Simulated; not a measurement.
**NO on Ta(100): change of the work function**

How does NO on the top site change the work function of Ta(100) as the layer fills?

Program: an electronic-structure code. Level of theory: plane-wave DFT, PBE, built-in PAW, in the first sound run; inputs show where later runs differ. Results are calculated unless marked as measured.

Report form: the programs' logs are mostly left out.

## 1. Starting point

The cell holds 5 atoms: 5 Ta. Its edges and angles: a = 3.310 Å, b = 3.310 Å, c = 24.620 Å, α = 90.0°, β = 90.0°, γ = 90.0°. Vacuum lies along c.

## 2. The clean slab

The bare slab comes first, as the zero from which every change is counted. The two lowest layers are held at bulk places and the upper ones relax. The dipole correction removes the false field that a one-sided slab makes across the periodic vacuum, so each face gets a flat vacuum level of its own.

input.yaml reads:

```yaml
crystal:
  lattice:
    - [3.31, 0.0, 0.0]
    - [0.0, 3.31, 0.0]
    - [0.0, 0.0, 24.62]
  atoms:
    - { symbol: Ta, position: [0.0, 0.0, 0.3655564582] }
    - { symbol: Ta, position: [0.5, 0.5, 0.4327782291] }
    - { symbol: Ta, position: [0.0, 0.0, 0.5] }
    - { symbol: Ta, position: [0.5, 0.5, 0.5672217709] }
    - { symbol: Ta, position: [0.0, 0.0, 0.6344435418] }
kpoints:
  mp_grid: { grid: [9, 9, 1] }
hamiltonian:
  xc: pbe
scf:
  occupations: { method: fermi_dirac, width: 0.1 }
  convergence: { dr2_threshold: 1.0e-08 }
efield:
  axis: 3
  dipole_correction: true
  ramp_position: 0.97
  ramp_width: 0.06
relax:
  f_tol: 0.02
  max_steps: 60
  constraints: [{ sites: [0, 1] }]
output:
  write_potential: true
  write_density: true
  volumetric_format: npy
```

Launch:

```bash
> dft run input.yaml --threads 4 --pin off --max-ram 12288MiB --backend cpu --events-out ev --progress --plain --runs-dir out
```

The job ended after 15 s (4 threads of Intel Xeon Platinum 8375C at 2.90GHz (Ice Lake), shared host; peak memory 0.64 GiB; 59 s of CPU time).

The steps of the relaxation:

```
step  energy less that of the first step (eV)  largest force component (eV/Å)
   1                                   0.0000                          1.4257
   2                                  -0.0100                          1.9585
   3                                  -0.1511                          0.1827
   4                                  -0.1533                          0.0670
   5                                  -0.1540                          0.0082
```

The run keeps the 8 symmetry operations that it works with, so distortions that break them were not tested.

The atoms that moved most (Å):

```
atom     dx     dy      dz  length
 Ta5  0.000  0.000  -0.165   0.165
 Ta4  0.000  0.000   0.047   0.047
 Ta3  0.000  0.000   0.013   0.013
```

This step gave:

- energy at zero smearing: -49657.6592 eV
- work function, upper face: 3.765 eV
- work function, lower face: 3.964 eV
- dipole along the normal: 0.01202 e·Å
- step between the vacuum levels: -0.1986 eV

Running mean over 1.655 Å of the planar mean; the ramp of the sawtooth is left out. The electron's electrostatic potential energy less the Fermi level by z:

```
z (Å)  electron's electrostatic potential energy less the Fermi level (eV)
  3.5                                                                 3.96
  4.0                                                                 3.96
  4.5                                                                 3.96
  5.0                                                                 3.95
  5.5                                                                 3.92
  6.0                                                                 3.84
  6.5                                                                 3.61
  7.0                                                                 2.98
  7.5                                                                 1.23
  8.0                                                                -2.61
  8.5                                                                -7.25
  9.0                                                                -9.78
  9.5                                                                -10.3
 10.0                                                                -10.2
 10.5                                                                -10.1
 11.0                                                                -10.0
 11.5                                                                -10.0
 12.0                                                                -10.1
 12.5                                                                -9.99
 13.0                                                                -9.83
 13.5                                                                -9.96
 14.0                                                                -10.7
 14.5                                                                -11.9
 15.0                                                                -11.9
 15.5                                                                -10.3
 16.0                                                                -6.91
 16.5                                                                -2.14
 17.0                                                                 1.42
 17.5                                                                 2.95
 18.0                                                                 3.48
 18.5                                                                 3.66
 19.0                                                                 3.73
 19.5                                                                 3.75
 20.0                                                                 3.76
 20.5                                                                 3.76
 21.0                                                                 3.76
 21.5                                                                 3.76
```

The relaxation took 5 steps and lowered the energy by 0.15 eV; the largest force on the free atoms ends at 0.0082 eV/Å.

The work function of the upper face is 3.77 eV.

## 3. Adsorbate added, k-mesh 5×5×1, coverage 0.25 ML

System of this step: NO/Ta(100). The cell holds 22 atoms: 20 Ta, 1 N and 1 O. Cell: a = 6.620 Å, b = 6.620 Å, c = 28.045 Å, α = 90.0°, β = 90.0°, γ = 90.0°. Vacuum lies along c.

The clean slab as it ended is repeated in the plane and the adsorbate is set on one face; the cell's size fixes the coverage, and the k-mesh shrinks with it to keep the sampling density about even. Adsorbate and upper layers relax, since the dipole depends on the height.

input.yaml reads:

```yaml
crystal:
  lattice:
    - [6.62, 0.0, 0.0]
    - [0.0, 6.62, 0.0]
    - [0.0, 0.0, 28.0452521288]
  atoms:
    - { symbol: Ta, position: [0.0, 0.0, 0.3209099337] }
    - { symbol: Ta, position: [0.25, 0.25, 0.3799217048] }
    - { symbol: Ta, position: [0.0, 0.0, 0.4394030575] }
    - { symbol: Ta, position: [0.25, 0.25, 0.4996367832] }
    - { symbol: Ta, position: [0.0, 0.0, 0.5510826595] }
    - { symbol: Ta, position: [0.0, 0.5, 0.3209099337] }
    - { symbol: Ta, position: [0.25, 0.75, 0.3799217048] }
    - { symbol: Ta, position: [0.0, 0.5, 0.4394030575] }
    - { symbol: Ta, position: [0.25, 0.75, 0.4996367832] }
    - { symbol: Ta, position: [0.0, 0.5, 0.5510826595] }
    - { symbol: Ta, position: [0.5, 0.0, 0.3209099337] }
    - { symbol: Ta, position: [0.75, 0.25, 0.3799217048] }
    - { symbol: Ta, position: [0.5, 0.0, 0.4394030575] }
    - { symbol: Ta, position: [0.75, 0.25, 0.4996367832] }
    - { symbol: Ta, position: [0.5, 0.0, 0.5510826595] }
    - { symbol: Ta, position: [0.5, 0.5, 0.3209099337] }
    - { symbol: Ta, position: [0.75, 0.75, 0.3799217048] }
    - { symbol: Ta, position: [0.5, 0.5, 0.4394030575] }
    - { symbol: Ta, position: [0.75, 0.75, 0.4996367832] }
    - { symbol: Ta, position: [0.5, 0.5, 0.5510826595] }
    - { symbol: "N", position: [0.0, 0.0, 0.6370152084] }
    - { symbol: O, position: [0.0, 0.0, 0.6790900663] }
kpoints:
  mp_grid: { grid: [5, 5, 1] }
hamiltonian:
  xc: pbe
scf:
  occupations: { method: fermi_dirac, width: 0.1 }
  convergence: { dr2_threshold: 1.0e-08 }
efield:
  axis: 3
  dipole_correction: true
  ramp_position: 0.97
  ramp_width: 0.06
relax:
  f_tol: 0.02
  max_steps: 60
  constraints: [{ sites: [0, 1, 5, 6, 10, 11, 15, 16] }]
output:
  bader: true
  dos: { projected: true, e_range: [-8, 4] }
  write_potential: true
  write_density: true
  volumetric_format: npy
  elf: true
```

Wall time 6.1 min (4 threads); peak memory 4.3 GiB; 24 min of CPU time.

This run has no spin polarisation although its electron count is odd.

The steps of the relaxation:

```csv
step,energy less that of the first step (eV),largest force component (eV/Å)
1,0.0000,3.3668
2,-0.8232,2.6421
3,-0.9141,4.4418
4,-1.1545,0.6504
5,-1.1813,0.1046
6,-1.1816,0.0679
7,-1.1822,0.0105
```

The run keeps the 8 symmetry operations that it works with, so distortions that break them were not tested.

The atoms that moved most (Å):

```csv
atom,dx,dy,dz,length
Ta5,0.000,0.000,0.257,0.257
N21,0.000,0.000,-0.237,0.237
O22,0.000,0.000,-0.219,0.219
Ta20,0.000,0.000,-0.084,0.084
Ta15,0.000,0.000,0.048,0.048
Ta10,0.000,0.000,0.048,0.048
Ta3,0.000,0.000,-0.041,0.041
Ta9,-0.015,0.015,0.005,0.021
```

Final coordinates:

```
Ta N O
1.0
     6.62000    0.00000    0.00000
     0.00000    6.62000    0.00000
     0.00000    0.00000   28.04525
Ta N O
20 1 1
Direct
  0.00000 0.00000 0.32091
  0.25000 0.25000 0.37992
  0.00000 0.00000 0.43794
  0.24778 0.24778 0.49980
  0.00000 0.00000 0.56023
  0.00000 0.50000 0.32091
  0.25000 0.75000 0.37992
  0.00000 0.50000 0.43959
  0.24778 0.75222 0.49980
  0.00000 0.50000 0.55278
  0.50000 0.00000 0.32091
  0.75000 0.25000 0.37992
  0.50000 0.00000 0.43959
  0.75222 0.24778 0.49980
  0.50000 0.00000 0.55278
  0.50000 0.50000 0.32091
  0.75000 0.75000 0.37992
  0.50000 0.50000 0.43967
  0.75222 0.75222 0.49980
  0.50000 0.50000 0.54809
  0.00000 0.00000 0.62855
  0.00000 0.00000 0.67128
```

Numbers from this step:

```
energy at zero smearing        : -199581.2358 eV
work function, upper face      : 4.949 eV
work function, lower face      : 3.977 eV
dipole along the normal        : -0.2354 e·Å
step between the vacuum levels : 0.9721 eV
```

Running mean over 1.655 Å of the planar mean; the ramp of the sawtooth is left out. The electron's electrostatic potential energy less the Fermi level by z:

z (Å), electron's electrostatic potential energy less the Fermi level (eV) and a bar from the least value:
```
      3.5        4.0 ############################
      4.0        4.0 ############################
      4.5        4.0 ############################
      5.0        4.0 ############################
      5.5        3.9 ############################
      6.0        3.9 ############################
      6.5        3.6 ############################
      7.0        3.0 ##########################
      7.5        1.2 #######################
      8.0       -2.6 ################
      8.5       -7.2 ########
      9.0       -9.8 ###
      9.5      -10.3 ##
     10.0      -10.2 ##
     10.5      -10.1 ##
     11.0      -10.1 ##
     11.5      -10.1 ##
     12.0      -10.0 ##
     12.5       -9.9 ###
     13.0       -9.7 ###
     13.5       -9.8 ###
     14.0      -10.5 ##
     14.5      -11.3 
     15.0      -11.3 
     15.5      -10.1 ##
     16.0       -7.1 ########
     16.5       -2.7 ################
     17.0        0.7 ######################
     17.5        2.2 #########################
     18.0        2.5 ##########################
     18.5        3.0 ##########################
     19.0        3.7 ############################
     19.5        4.2 #############################
     20.0        4.7 ##############################
     20.5        4.9 ##############################
     21.0        4.9 ##############################
     21.5        4.9 ##############################
     22.0        4.9 ##############################
     22.5        4.9 ##############################
     23.0        4.9 ##############################
     23.5        4.9 ##############################
     24.0        4.9 ##############################
     24.5        4.9 ##############################
```

The density of states has structure finer than the step of the table below, so its rows give means over 0.25 eV, whole bins alone (the curve runs from -8 to 1.98 eV). Peaks (eV: height): -6.590: 73.5, -2.770: 50.8, -2.650: 63.6, -1.410: 50.0, -1.200: 54.5, 0.330: 55.7, 0.660: 56.7.

The density of states by energy, zero at the Fermi level; means over each step:

| energy (eV) | density of states (states/eV a cell) |
| --- | --- |
| -7.75 | 0 |
| -7.50 | 5.30 |
| -7.25 | 1.83 |
| -7.00 | 1.68 |
| -6.75 | 2.54 |
| -6.50 | 13.4 |
| -6.25 | 1.11 |
| -6.00 | 1.76 |
| -5.75 | 4.52 |
| -5.50 | 1.97 |
| -5.25 | 5.57 |
| -5.00 | 2.25 |
| -4.75 | 6.79 |
| -4.50 | 5.02 |
| -4.25 | 5.35 |
| -4.00 | 11.3 |
| -3.75 | 14.2 |
| -3.50 | 14.3 |
| -3.25 | 18.7 |
| -3.00 | 20.9 |
| -2.75 | 25.8 |
| -2.50 | 18.5 |
| -2.25 | 8.55 |
| -2.00 | 14.2 |
| -1.75 | 20.0 |
| -1.50 | 27.9 |
| -1.25 | 37.1 |
| -1.00 | 30.4 |
| -0.75 | 27.4 |
| -0.50 | 27.8 |
| -0.25 | 29.4 |
| 0.00 | 20.3 |
| 0.25 | 22.1 |
| 0.50 | 28.8 |
| 0.75 | 27.4 |
| 1.00 | 20.8 |
| 1.25 | 17.3 |
| 1.50 | 14.8 |
| 1.75 | 22.2 |

Projected DOS per atom over height of the atomic layer and energy from the Fermi level. Layers: Ta4 Ta4 Ta4 Ta4 Ta4 N O from below.

Values in states/eV, 22 rows by 7 columns, each cell a mean:
```
1.7 0.6 0.9 0.5 1.2 0.2 0.1
1.1 0.4 0.5 0.4 1.2 0.2 0.1
1.7 0.7 0.6 0.5 1.8 0.2 0.1
2.6 0.9 0.7 0.7 1.2 0.2 0.2
1.2 0.8 0.7 0.9 1.2 0.9 1.1
1.6 1.0 1.2 1.1 1.3 0.4 0.6
1.8 1.3 1.7 1.3 1.7 0.3 0.6
1.5 1.5 1.6 1.7 1.6 0.1 0.3
1.0 1.0 0.5 0.9 0.9 0.0 0.1
0.6 0.9 0.6 0.9 0.6 0.0 0.0
0.9 1.1 0.9 1.1 1.1 0.0 0.0
0.9 0.9 0.9 0.9 0.8 0.0 0.0
0.6 0.8 0.9 0.8 0.6 0.0 0.0
0.4 0.5 0.7 0.5 0.3 0.0 0.0
0.2 0.4 0.3 0.4 0.2 0.0 0.0
0.2 0.2 0.2 0.2 0.1 0.0 0.0
0.1 0.2 0.2 0.2 0.1 0.0 0.0
0.1 0.1 0.1 0.1 0.1 0.0 0.0
0.0 0.1 0.1 0.1 0.1 3.8 4.1
0.0 0.1 0.1 0.1 0.0 0.4 0.4
0.0 0.0 0.1 0.1 0.2 1.1 2.3
0.0 0.0 0.0 0.0 0.0 0.0 0.0
```
Columns: height of the atomic layer (Å) from 9 to 18.8 (not evenly spaced); rows upwards: energy from the Fermi level (eV) from -7.96 to 1.95.

Electrostatic potential energy in the ca plane at fractional y = 0.000, with atoms of Ta and N and O within 0.2 Å of it. With pseudopotentials it is smooth inside the atoms' cores, unlike the true potential.

Ten even steps from '0' (-67 eV) to '9' (8 eV), each cell a mean:
```
10158998510158998620047621433599999999999999
43478998743578999753468877877899999999999999
77789999877789999887789999999999999999999999
99999999999999999999999999999999999999999999
99999999999999999999999999999999999999999999
88899999988899999988899999999999999999999999
65689999865679998765689999999999999999999999
21268998631258998521368999999999999999999999
00048998500047997300158999999999999999999999
10158998510158997400258999999999999999999999
43478998753468998643578999999999999999999999
77789999877789999877789999999999999999999999
99999999999999999999999999999999999999999999
99999999999999999999999999999999999999999999
88899999988899999988889999999999999999999999
65689999765689999865678988999999999999999999
21268998521368998741257743654699999999999999
00048997400048998610036500221489999999999999
```
Columns run along c (16.0 Å, from fractional 0.31 to 0.88 of the cell; values clipped at the 3rd and 97th percentile), rows up along a (6.6 Å). Atoms in or near the plane, at fractional coordinates: Ta at (0.32, 0.00), Ta at (0.44, 0.00), Ta at (0.56, 0.00), Ta at (0.32, 0.50), Ta at (0.44, 0.50), Ta at (0.55, 0.50), N at (0.63, 0.00), O at (0.67, 0.00).

Valence density in the ca plane at fractional y = 0.000, with atoms of Ta and N and O within 0.2 Å of it. It is the smooth field of the valence electrons, not physical close to the nuclei.

Ten steps, logarithmic in the rise over the least value, from '0' (0.0 e/Å³) to '9' (6.9 e/Å³), each cell a mean:
```
33357888633336888757887898410000000000000000
33346786433335787545665665310000000000000000
33334444333333454323332332100000000000000000
33333333333333332211111110000000000000000000
33333333333333332111000000000000000000000000
33333333333333433210000000000000000000000000
33334665433345665310000000000000000000000000
33346888633357887520000000000000000000000000
33347888743358888621000000000000000000000000
33347888633358888521000000000000000000000000
33335787533346786410000000000000000000000000
33333454333334553210000000000000000000000000
33333333333333332110000000000000000000000000
33333333333333332211100000000000000000000000
33333333333333333222221221000000000000000000
33335665433334566434444454200000000000000000
33347888533336888756776787410000000000000000
33358888633337888767888998510000000000000000
```
Columns run along c (16.0 Å, from fractional 0.36 to 0.94 of the cell), rows up along a (6.6 Å). Atoms in or near the plane, at fractional coordinates: Ta at (0.44, 0.00), Ta at (0.56, 0.00), Ta at (0.44, 0.50), Ta at (0.55, 0.50), N at (0.63, 0.00), O at (0.67, 0.00).

ELF in the ca plane at fractional y = 0.000, with atoms of Ta and N and O within 0.2 Å of it. It is the smooth field of the valence electrons, not physical close to the nuclei.

Values, 10 rows by 16 columns, each cell a mean:
```
0.58 0.41 0.34 0.55 0.44 0.39 0.44 0.54 0.59 0.61 0.77 0.38 0.01 0.00 0.00 0.00
0.30 0.43 0.46 0.28 0.32 0.47 0.39 0.25 0.42 0.32 0.55 0.21 0.00 0.00 0.00 0.00
0.38 0.53 0.47 0.41 0.44 0.45 0.54 0.29 0.16 0.04 0.09 0.05 0.00 0.00 0.00 0.00
0.41 0.39 0.44 0.35 0.33 0.51 0.37 0.31 0.09 0.01 0.00 0.00 0.00 0.00 0.00 0.00
0.47 0.42 0.31 0.49 0.45 0.35 0.48 0.53 0.11 0.02 0.00 0.00 0.00 0.00 0.00 0.00
0.58 0.40 0.34 0.54 0.45 0.40 0.49 0.55 0.10 0.02 0.00 0.00 0.00 0.00 0.00 0.00
0.30 0.43 0.47 0.29 0.32 0.51 0.37 0.23 0.10 0.01 0.01 0.01 0.00 0.00 0.00 0.00
0.38 0.53 0.47 0.40 0.44 0.43 0.55 0.29 0.21 0.08 0.18 0.08 0.00 0.00 0.00 0.00
0.41 0.39 0.44 0.35 0.32 0.47 0.36 0.36 0.51 0.46 0.69 0.27 0.01 0.00 0.00 0.00
0.47 0.43 0.31 0.49 0.45 0.34 0.45 0.46 0.56 0.55 0.70 0.40 0.01 0.00 0.00 0.00
```
Columns run along c (16.0 Å, from fractional 0.31 to 0.88 of the cell), rows up along a (6.6 Å). Atoms in or near the plane, at fractional coordinates: Ta at (0.32, 0.00), Ta at (0.44, 0.00), Ta at (0.56, 0.00), Ta at (0.32, 0.50), Ta at (0.44, 0.50), Ta at (0.55, 0.50), N at (0.63, 0.00), O at (0.67, 0.00).

The relaxation took 7 steps and lowered the energy by 1.2 eV; the largest force on the free atoms ends at 0.011 eV/Å.

By hand: a sheet of dipoles makes a step −p/(ε₀A) in the electron's potential. With e/ε₀ = 180.95 V·Å, p = -0.2354 e·Å and A = 43.82 Å², that is −180.95 × (-0.2354) / 43.82 = +0.972 eV, and the two vacuum levels of the run differ by +0.972 eV.

The covered face has 4.95 eV, +1.18 eV against the clean one; the bare back face has moved by +0.01 eV, a measure of how thin the slab is.

(Continued in part 2 of 3.)

[Logs are printed without paths, hosts, clocks, repeated set-up lines and the standing remarks that a program may print on its own settings, such as how far it seeks lower states.]

[Hosts, paths, dates, database ids (printed as entryN), source tags and the programs' standing remarks are cut or masked in the printed files.]

[Maps of the electrostatic potential energy from the program leave out the sawtooth potential of an applied field or a dipole correction, so their vacuum need not be flat; planar profiles and work functions include it.]

[The density of states shown here was stored with 400 of the rows of the run's finer table, so its peaks can read low, often by over a quarter, or be missed, and its means over a window can be off by a tenth or more.]
